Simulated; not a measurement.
# How fast states decay through Rb2Li2SeS

Aim: relax a made-up compound, Rb2Li2SeS, and see how good a tunnel barrier it would be. It is built by putting Se for part of the S in the RbLiS structure of space group P4/nmm, with the volume rescaled by atomic radii. The parent structure comes from the Materials Project.

Calculated with an electronic-structure code; PBEsol DFT, plane waves, PAW files, in the first sound run; inputs show where later runs differ.

The structure was built from a prototype and need not be the compound's stable phase.

## 1. Set-up

The structure is tetragonal, space group P4mm (No. 99). Conventional cell: a = 4.448 Å, b = 4.448 Å, c = 7.323 Å, α = 90.00°, β = 90.00°, γ = 90.00°. Nearest to Rb lie 4 Li at 3.34 Å and 4 S at 3.37 Å and 2 Se at 3.55 to 3.77 Å. Nearest to Rb lie 4 Li at 3.34 Å and 4 Se at 3.37 Å and 2 S at 3.55 to 3.77 Å. Li has 2 S at 2.57 Å and 2 Se at 2.57 Å nearest. Nearest to Se lie 4 Li at 2.57 Å and 6 Rb at 3.37 to 3.77 Å. Nearest to S lie 4 Li at 2.57 Å and 6 Rb at 3.37 to 3.77 Å. It derives from RbLiS. Se for part of the S in the RbLiS structure of space group P4/nmm. Farther neighbours and most contacts between anions are not listed.

## 2. Relaxing the new crystal

The substituted atoms don't fit the parent's cell, so cell and atoms relax together. A small smearing keeps the run stable in case the gap closes on the way.

File input.yaml:

```yaml
crystal:
  lattice:
    - [4.4479598212, 0.0, 0.0]
    - [0.0, 4.4479598212, 0.0]
    - [0.0, 0.0, 7.3227685586]
  atoms:
    - { symbol: Rb, position: [0.5, 0.0, 0.65953247] }
    - { symbol: Rb, position: [0.0, 0.5, 0.34046753] }
    - { symbol: Li, position: [0.5, 0.5, 0.0] }
    - { symbol: Li, position: [0.0, 0.0, 0.0] }
    - { symbol: Se, position: [0.5, 0.0, 0.17472365] }
    - { symbol: S, position: [0.0, 0.5, 0.82527635] }
kpoints:
  mp_grid: { grid: [6, 6, 4] }
scf:
  occupations: { method: gaussian, width: 0.03 }
hamiltonian:
  xc: pbesol
output:
  forces: true
  stress: true
relax:
  f_tol: 0.02
  max_steps: 60
  cell: {}
```

Command:

```
$ dft run input.yaml --threads 2 --pin off --max-ram 4096MiB --backend cpu --events-out ev --progress --plain --runs-dir out
```

Numbers of over 12 decimals in the logs are rounded to 6 here.

The program printed:

```text
Engine: dft, aarch64-unknown-linux-gnu
Pseudopotentials: kind: paw
Pseudopotential: Rb, paw, valence charge 9, recommended cutoff 420 eV (normal), Rb.paw
Pseudopotential: Li, paw, valence charge 3, recommended cutoff 420 eV (normal), Li.paw
Pseudopotential: Se, paw, valence charge 16, recommended cutoff 420 eV (normal), Se.paw
Pseudopotential: S, paw, valence charge 6, recommended cutoff 420 eV (normal), S.paw
Functional definition: PBEsol
  exchange = pbesol_x
  correlation = pbesol_c
Crystal: 6 atoms, lattice volume = 144.876 Å³
Basis set: ecut = 420 eV, 2881 PW (Γ), exchange–correlation on 60×60×100 points (8 copies of the dense FFT grid, shifted against one another)
Bands: 29, of which v1, the nominal top of the filled ones, is band 23 counted from 1 (22 counted from 0)
Symmetry: 8 space group operations
Space group: P4mm (ITA 99), of the structure as read, at distance tolerance 5.3e-5 Å
k-points: 30 of 144 (time reversal used)
Non-local potential: Rb, projectors of the file, l = 0: 3, l = 1: 2, l = 2: 2
Non-local potential: Li, projectors of the file, l = 0: 3, l = 1: 2, l = 2: 1
Non-local potential: Se, projectors of the file, l = 0: 2, l = 1: 2, l = 2: 3, l = 3: 1
Non-local potential: S, projectors of the file, l = 0: 2, l = 1: 2, l = 2: 2
PAW form: soft (Blöchl's): semilocal exchange-correlation on the pseudo side does not see the compensation charge
PAW frozen core: Rb, regenerated for the run's functional, and the local potential with it (the file was generated under x = pbe(κ = 0.804, μ = 0.219515), c = pbe(β = 0.066725))
PAW frozen core: Se, regenerated for the run's functional, and the local potential with it (the file was generated under x = pbe(κ = 0.804, μ = 0.219515), c = pbe(β = 0.066725))
PAW frozen core: S, regenerated for the run's functional, and the local potential with it (the file was generated under x = pbe(κ = 0.804, μ = 0.219515), c = pbe(β = 0.066725))
PAW one-centre angular grid: Rb, 110 points (default); XC on 64 Gauss nodes
PAW one-centre angular grid: Li, 110 points (default); XC on 64 Gauss nodes
PAW one-centre angular grid: Se, 590 points (default); XC on 64 Gauss nodes
PAW one-centre angular grid: S, 110 points (default); XC on 64 Gauss nodes
Initial density: superposition of atomic densities (neutral atoms: chi_scale 0, normalization atom), corrected by the library's trained network
Initial wavefunctions: pseudopotential atomic-orbital guess
Functional: x = pbesol(κ = 0.804, μ = 0.123457), c = pbesol(β = 0.046)
SCF iter   1: F=—  HF=-13156.300153 eV  |F-HF|=—  |Δ(HF+E_count)|=         —  Δρ=2.78e-3  dr2=1.96e-2  ethr=1.77e-3  ⟨swp⟩=7.3  Hψ=4095  notcnv=0
preconditioner: auto → Resta (q_TF=auto, 2.253 Å⁻¹)  ε∞=3.0  [insulator: Δε(μ)=2.517 eV  Ē_g=11.432 eV  σ=0.030 eV  W_gap=1.00  n_scr=36 (ndim 8)  ℏωp=16.3 eV  f_vac=0.036  D(μ)=0.00/eV (n_scr^D=0)  ε∞_Penn≈3.0]
SCF iter   2: F=—  HF=-13156.293452 eV  |F-HF|=—  |Δ(HF+E_count)|=   6.70e-3  Δρ=1.14e-3  dr2=3.02e-3  ethr=4.26e-5  ⟨swp⟩=2.0  Hψ=1467  notcnv=0  defer=46
SCF iter   3: F=—  HF=-13156.293038 eV  |F-HF|=—  |Δ(HF+E_count)|=   4.14e-4  Δρ=3.54e-4  dr2=1.67e-4  ethr=6.56e-6  ⟨swp⟩=2.0  Hψ=1360  notcnv=0  defer=46
SCF iter   4: F=—  HF=-13156.293099 eV  |F-HF|=—  |Δ(HF+E_count)|=   6.06e-5  Δρ=1.15e-4  dr2=3.72e-5  ethr=3.62e-7  ⟨swp⟩=2.0  Hψ=1511  notcnv=0  defer=46
SCF iter   5: F=—  HF=-13156.293186 eV  |F-HF|=—  |Δ(HF+E_count)|=   8.73e-5  Δρ=3.23e-5  dr2=2.11e-6  ethr=8.09e-8  ⟨swp⟩=2.0  Hψ=1511  notcnv=0  defer=46
SCF iter   6: F=—  HF=-13156.293188 eV  |F-HF|=—  |Δ(HF+E_count)|=   2.33e-6  Δρ=1.33e-5  dr2=3.74e-7  ethr=4.59e-9  ⟨swp⟩=2.0  Hψ=1511  notcnv=0  defer=46
SCF iter   7: F=-13156.293189 eV  HF=-13156.293189 eV  |F-HF|=8.89e-8  |Δ(HF+E_count)|=   4.38e-7  Δρ=4.65e-6  dr2=4.91e-8  ethr=2.17e-10  ⟨swp⟩=5.0  Hψ=3182  notcnv=0
SCF 1 converged in 7 iterations: F = -13156.293189 eV  dr2 = 4.91e-8
  greatest PAW one-centre occupation: 1.000 electrons in one spin orbital (limit 2), on the Se atom at site 4 (counted from 0), in its partial waves of l = 2
relax step   1: F+E_penalty+E_count = -13156.29318890 eV  Δ(F+E_penalty+E_count) = +0.000e0 eV  max|allowed force component| = 2.737e-1 eV/Å  Δτ_max = 0.0000 Å  P = +0.242 GPa  Ω = 144.876 Å³  (7 SCF iters, dr2 threshold 1.00e-7 eV, accepted)
Crystal: 6 atoms, lattice volume = 145.466 Å³
Basis set: ecut = 420 eV, 2897 PW (Γ), exchange–correlation on 60×60×100 points (8 copies of the dense FFT grid, shifted against one another)
Initial density: handed on by an earlier stage of this run
Initial wavefunctions: those handed on with the density
iter 1 solved again at ethr=7.18e-5 eV; its pass at ethr=3.10e-3 eV (dr2=3.30e-2 eV) is discarded
SCF iter   1: F=—  HF=-13156.323028 eV  |F-HF|=—  |Δ(HF+E_count)|=         —  Δρ=4.54e-3  dr2=3.40e-2  ethr=7.18e-5  ⟨swp⟩=1.7  Hψ=4290  notcnv=0
preconditioner: auto → Resta (q_TF=auto, 2.252 Å⁻¹)  ε∞=3.0  [insulator: Δε(μ)=2.586 eV  Ē_g=11.445 eV  σ=0.030 eV  W_gap=1.00  n_scr=36 (ndim 8)  ℏωp=16.3 eV  f_vac=0.034  D(μ)=0.00/eV (n_scr^D=0)  ε∞_Penn≈3.0]
SCF iter   2: F=—  HF=-13156.313479 eV  |F-HF|=—  |Δ(HF+E_count)|=   9.55e-3  Δρ=1.92e-3  dr2=4.14e-3  ethr=7.18e-5  ⟨swp⟩=2.7  Hψ=1503  notcnv=0
SCF iter   3: F=—  HF=-13156.312575 eV  |F-HF|=—  |Δ(HF+E_count)|=   9.03e-4  Δρ=4.56e-4  dr2=2.60e-4  ethr=9.00e-6  ⟨swp⟩=2.0  Hψ=1725  notcnv=0
SCF iter   4: F=—  HF=-13156.312712 eV  |F-HF|=—  |Δ(HF+E_count)|=   1.36e-4  Δρ=1.07e-4  dr2=2.28e-5  ethr=5.65e-7  ⟨swp⟩=2.0  Hψ=1560  notcnv=0
SCF iter   5: F=—  HF=-13156.312705 eV  |F-HF|=—  |Δ(HF+E_count)|=   7.16e-6  Δρ=3.69e-5  dr2=2.44e-6  ethr=4.96e-8  ⟨swp⟩=2.0  Hψ=1560  notcnv=0
SCF iter   6: F=-13156.312706 eV  HF=-13156.312705 eV  |F-HF|=2.05e-7  |Δ(HF+E_count)|=   6.71e-7  Δρ=1.31e-5  dr2=2.87e-7  ethr=1.30e-9  ⟨swp⟩=5.0  Hψ=3204  notcnv=0
SCF 2 converged in 6 iterations: F = -13156.312706 eV  dr2 = 2.87e-7
relax step   2: F+E_penalty+E_count = -13156.31270556 eV  Δ(F+E_penalty+E_count) = -1.952e-2 eV  max|allowed force component| = 9.508e-2 eV/Å  Δτ_max = 0.0681 Å  P = +0.048 GPa  Ω = 145.466 Å³  energy of the carried Pulay correction = -1.588e-5 eV  (6 SCF iters, dr2 threshold 6.00e-7 eV, accepted)
Crystal: 6 atoms, lattice volume = 145.601 Å³
iter 1 solved again at ethr=6.55e-6 eV; its pass at ethr=3.10e-3 eV (dr2=3.01e-3 eV) is discarded
SCF iter   1: F=—  HF=-13156.317250 eV  |F-HF|=—  |Δ(HF+E_count)|=         —  Δρ=1.26e-3  dr2=3.15e-3  ethr=6.55e-6  ⟨swp⟩=2.0  Hψ=4144  notcnv=0
preconditioner: auto → Resta (q_TF=auto, 2.252 Å⁻¹)  ε∞=3.0  [insulator: Δε(μ)=2.578 eV  Ē_g=11.438 eV  σ=0.030 eV  W_gap=1.00  n_scr=36 (ndim 8)  ℏωp=16.3 eV  f_vac=0.033  D(μ)=0.00/eV (n_scr^D=0)  ε∞_Penn≈3.0]
SCF iter   2: F=—  HF=-13156.316374 eV  |F-HF|=—  |Δ(HF+E_count)|=   8.76e-4  Δρ=5.22e-4  dr2=3.37e-4  ethr=6.55e-6  ⟨swp⟩=2.1  Hψ=1281  notcnv=0
SCF iter   3: F=—  HF=-13156.316394 eV  |F-HF|=—  |Δ(HF+E_count)|=   2.07e-5  Δρ=1.33e-4  dr2=2.09e-5  ethr=7.33e-7  ⟨swp⟩=2.0  Hψ=1560  notcnv=0
SCF iter   4: F=—  HF=-13156.316397 eV  |F-HF|=—  |Δ(HF+E_count)|=   2.69e-6  Δρ=2.67e-5  dr2=1.54e-6  ethr=4.54e-8  ⟨swp⟩=2.1  Hψ=1560  notcnv=0
SCF iter   5: F=-13156.316397 eV  HF=-13156.316397 eV  |F-HF|=2.89e-8  |Δ(HF+E_count)|=   3.09e-7  Δρ=8.92e-6  dr2=1.53e-7  ethr=1.23e-9  ⟨swp⟩=5.0  Hψ=3166  notcnv=0
SCF 3 converged in 5 iterations: F = -13156.316397 eV  dr2 = 1.53e-7
relax step   3: F+E_penalty+E_count = -13156.31639677 eV  Δ(F+E_penalty+E_count) = -3.691e-3 eV  max|allowed force component| = 7.916e-3 eV/Å  Δτ_max = 0.0231 Å  P = +0.018 GPa  Ω = 145.601 Å³  energy of the carried Pulay correction = -1.951e-5 eV  (5 SCF iters, dr2 threshold 5.65e-7 eV, accepted)
Initial wavefunctions: pseudopotential atomic-orbital guess (no wavefunctions were taken with the density)
iter 1 solved again at ethr=6.91e-7 eV; its pass at ethr=3.10e-3 eV (dr2=3.18e-4 eV) is discarded
SCF iter   1: F=—  HF=-13156.316010 eV  |F-HF|=—  |Δ(HF+E_count)|=         —  Δρ=1.36e-4  dr2=7.43e-7  ethr=6.91e-7  ⟨swp⟩=3.0  Hψ=6280  notcnv=0
eigensolver tolerance schedule: the retry pair's looser diagonalisation over-reported the residual by 426.50 of it (diagonalisation noise at 0.11 of the residual, at the tolerance the schedule requests for it); recorded, not acted on — ethr = c·dr2/N_el stays at c = 1.0e-1
preconditioner: auto → Resta (q_TF=auto, 2.252 Å⁻¹)  ε∞=3.0  [insulator: Δε(μ)=2.584 eV  Ē_g=11.440 eV  σ=0.030 eV  W_gap=1.00  n_scr=36 (ndim 8)  ℏωp=16.3 eV  f_vac=0.033  D(μ)=0.00/eV (n_scr^D=0)  ε∞_Penn≈3.0]
SCF iter   2: F=—  HF=-13156.316340 eV  |F-HF|=—  |Δ(HF+E_count)|=   3.30e-4  Δρ=6.84e-5  dr2=1.94e-7  ethr=1.62e-9  ⟨swp⟩=2.4  Hψ=1584  notcnv=0
SCF iter   3: F=—  HF=-13156.316414 eV  |F-HF|=—  |Δ(HF+E_count)|=   7.44e-5  Δρ=9.39e-6  dr2=1.45e-8  ethr=4.22e-10  ⟨swp⟩=2.0  Hψ=1280  notcnv=0
SCF iter   4: F=—  HF=-13156.316415 eV  |F-HF|=—  |Δ(HF+E_count)|=   1.33e-6  Δρ=1.58e-6  dr2=2.05e-9  ethr=3.16e-11  ⟨swp⟩=2.0  Hψ=1560  notcnv=0
SCF iter   5: F=—  HF=-13156.316415 eV  |F-HF|=—  |Δ(HF+E_count)|=   2.83e-8  Δρ=4.35e-7  dr2=3.91e-10  ethr=4.45e-12  ⟨swp⟩=2.0  Hψ=1560  notcnv=0
SCF iter   6: F=-13156.316415 eV  HF=-13156.316415 eV  |F-HF|=5.28e-11  |Δ(HF+E_count)|=   1.44e-9  Δρ=1.15e-7  dr2=1.89e-11  ethr=1.00e-12  ⟨swp⟩=3.0  Hψ=3657  notcnv=0
SCF 4 converged in 6 iterations: F = -13156.316415 eV  dr2 = 1.89e-11
relax step   4: F+E_penalty+E_count = -13156.31641537 eV  Δ(F+E_penalty+E_count) = -1.860e-5 eV  max|allowed force component| = 7.908e-3 eV/Å  Δτ_max = 0.0000 Å  P = +0.018 GPa  Ω = 145.601 Å³  stress off target by 2.22e-2 GPa  SCF on the basis re-selected at this cell (its energy is not comparable with the rows above)  (6 SCF iters)
basis re-selected at this cell: Δ(F+E_penalty+E_count) = -1.860e-5 eV, ΔP = +0.000 GPa vs the last step (what re-selecting the basis moved, of the pressure what is left beyond the Pulay correction that the steps carried, after the strain that the cell walked since its last selection, with what the two solves' SCF thresholds leave and, on support functions, any second-order correction that the steps lacked; it is no m [...]
SCF converged after 6 iterations
Free energy (F): -13156.316415 eV
Harris-Foulkes:  -13156.316415 eV  (|F-HF|=5.28e-11)
Internal energy: -13156.316415 eV  (E = F + TS)
E sigma→0 (E₀):  -13156.316415 eV
Fermi energy:    5.846800 eV
--- Per-component energies (eV) ---
  E_band       = -703.747486
  E_kinetic    = 658.380611
  E_local      = -4373.095173  (includes V_loc(G=0)·N_el)
  E_nonlocal   = -281.657766
  E_hartree    = 1834.269142
  E_xc         = -482.357052
  E_vxc        = -489.822771  (∫ρ·V_xc dr)
  E_paw        = -7629.392585  (= ΣΔE_a)
  E_vpaw       = 113.909745  (= ΣTr[D̂ρ^β])
  E_aug_tail   = -0.000556  (compensation charges beyond the density's cutoff)
  E_ewald      = -2883.780777
  E_core_change = 1.317741  (= ΣΔE_core)
  E_smearing   = -0.000000  (= −TS)
  E_closure    = -0.000000  (closes the sum)
  Σ components = -13156.316415   (vs F -13156.316415, Δ=0.00e0)
--- Forces (eV/Å), atoms counted from 1 ---
  atom   1  Rb     0.00000000     0.00000000    -0.00729686
  atom   2  Rb    -0.00000000    -0.00000000     0.00595737
  atom   3  Li     0.00000000    -0.00000000     0.00354816
  atom   4  Li    -0.00000000     0.00000000     0.00354816
  atom   5  Se     0.00000000    -0.00000000     0.00215143
  atom   6  S     -0.00000000     0.00000000    -0.00790839
  max |Σ_I F_I| component: 1.31e-7 eV/Å
--- Stress (GPa, compression-positive) ---
        0.015890       0.000000       0.000000
        0.000000       0.015890       0.000000
        0.000000       0.000000       0.022204
  P = ⅓ Tr σ = 0.0180 GPa (0.180 kbar)
--- Relaxed structure (3 steps of the walk, 3 accepted, 1 SCFs on fresh bases) ---
  F+E_penalty+E_count = -13156.31641537 eV   max|allowed force component| = 7.908e-3 eV/Å   (the final SCF, on the basis selected at the relaxed cell)
  cell:  # Å, volume = 145.6015 Å³
    - [4.459870, 0.0, 0]
    - [0.0, 4.459870, 0.0]
    - [0, 0.0, 7.320176]
  atoms:
    - { symbol: Rb, position: [0.500000, 0.0, 0.665516] }
    - { symbol: Rb, position: [0, 0.500000, 0.344333] }
    - { symbol: Li, position: [0.500000, 0.500000, -0.00672104] }
    - { symbol: Li, position: [0, 0.0, -0.00672104] }
    - { symbol: Se, position: [0.500000, 0.0, 0.180787] }
    - { symbol: S, position: [0, 0.500000, 0.822806] }
```

The job ended after 17 s (2 threads of Arm Neoverse V2, shared host; peak memory 0.43 GiB).

Step by step:

```csv
step,energy less that of the first step (eV),largest force component (eV/Å),pressure (GPa),volume (Å³)
1,0.0000,0.2737,0.24,144.88
2,-0.0195,0.0951,0.05,145.47
3,-0.0232,0.0079,0.02,145.60
4*,-0.0232,0.0079,0.02,145.60
```

Relaxation steps marked * repeat the geometry before them on a plane-wave basis chosen anew for their cell, so energy and pressure can jump there.

The run keeps the 8 symmetry operations that it works with, so distortions that break them were not tested.

```csv
"conventional cell, symmetrised",before,after,change
a (Å),4.448,4.460,+0.3 %
b (Å),4.448,4.460,+0.3 %
c (Å),7.323,7.320,-0.0 %
volume (Å³/atom),24.15,24.27,+0.5 %
```

The atoms that moved most (Å, as changes of fractional coordinates times the final cell):

```csv
atom,dx,dy,dz,length
Li4,0.000,0.000,-0.049,0.049
Li3,0.000,0.000,-0.049,0.049
Se5,0.000,0.000,0.044,0.044
Rb1,0.000,0.000,0.044,0.044
Rb2,0.000,0.000,0.028,0.028
S6,0.000,0.000,-0.018,0.018
```

The relaxed structure:

```cif
data_structure
_symmetry_space_group_name_H-M 'P 1'
_symmetry_Int_Tables_number 1
_cell_length_a 4.4599
_cell_length_b 4.4599
_cell_length_c 7.3202
_cell_angle_alpha 90.000
_cell_angle_beta 90.000
_cell_angle_gamma 90.000
_cell_volume 145.60
loop_
_atom_site_label
_atom_site_type_symbol
_atom_site_fract_x
_atom_site_fract_y
_atom_site_fract_z
_atom_site_occupancy
Rb1 Rb 0.50000 0.00000 0.66552 1
Rb2 Rb 0.00000 0.50000 0.34433 1
Li3 Li 0.50000 0.50000 0.99328 1
Li4 Li 0.00000 0.00000 0.99328 1
Se5 Se 0.50000 0.00000 0.18079 1
S6 S 0.00000 0.50000 0.82281 1
```

This step gave:

```yaml
free_energy: -13156.3164 eV
fermi_energy: 5.847 eV
pressure: 0.01799 GPa
```

The largest force component on a free atom ends at 0.0079 eV/Å.

(Part 1 of 2 ends here.)

[Logs are printed without paths, hosts, clocks, repeated set-up lines and the standing remarks that a program may print on its own settings, such as how far it seeks lower states.]

[Hosts, paths, dates, database ids (printed as entryN), source tags and the programs' standing remarks are cut or masked in the printed files.]
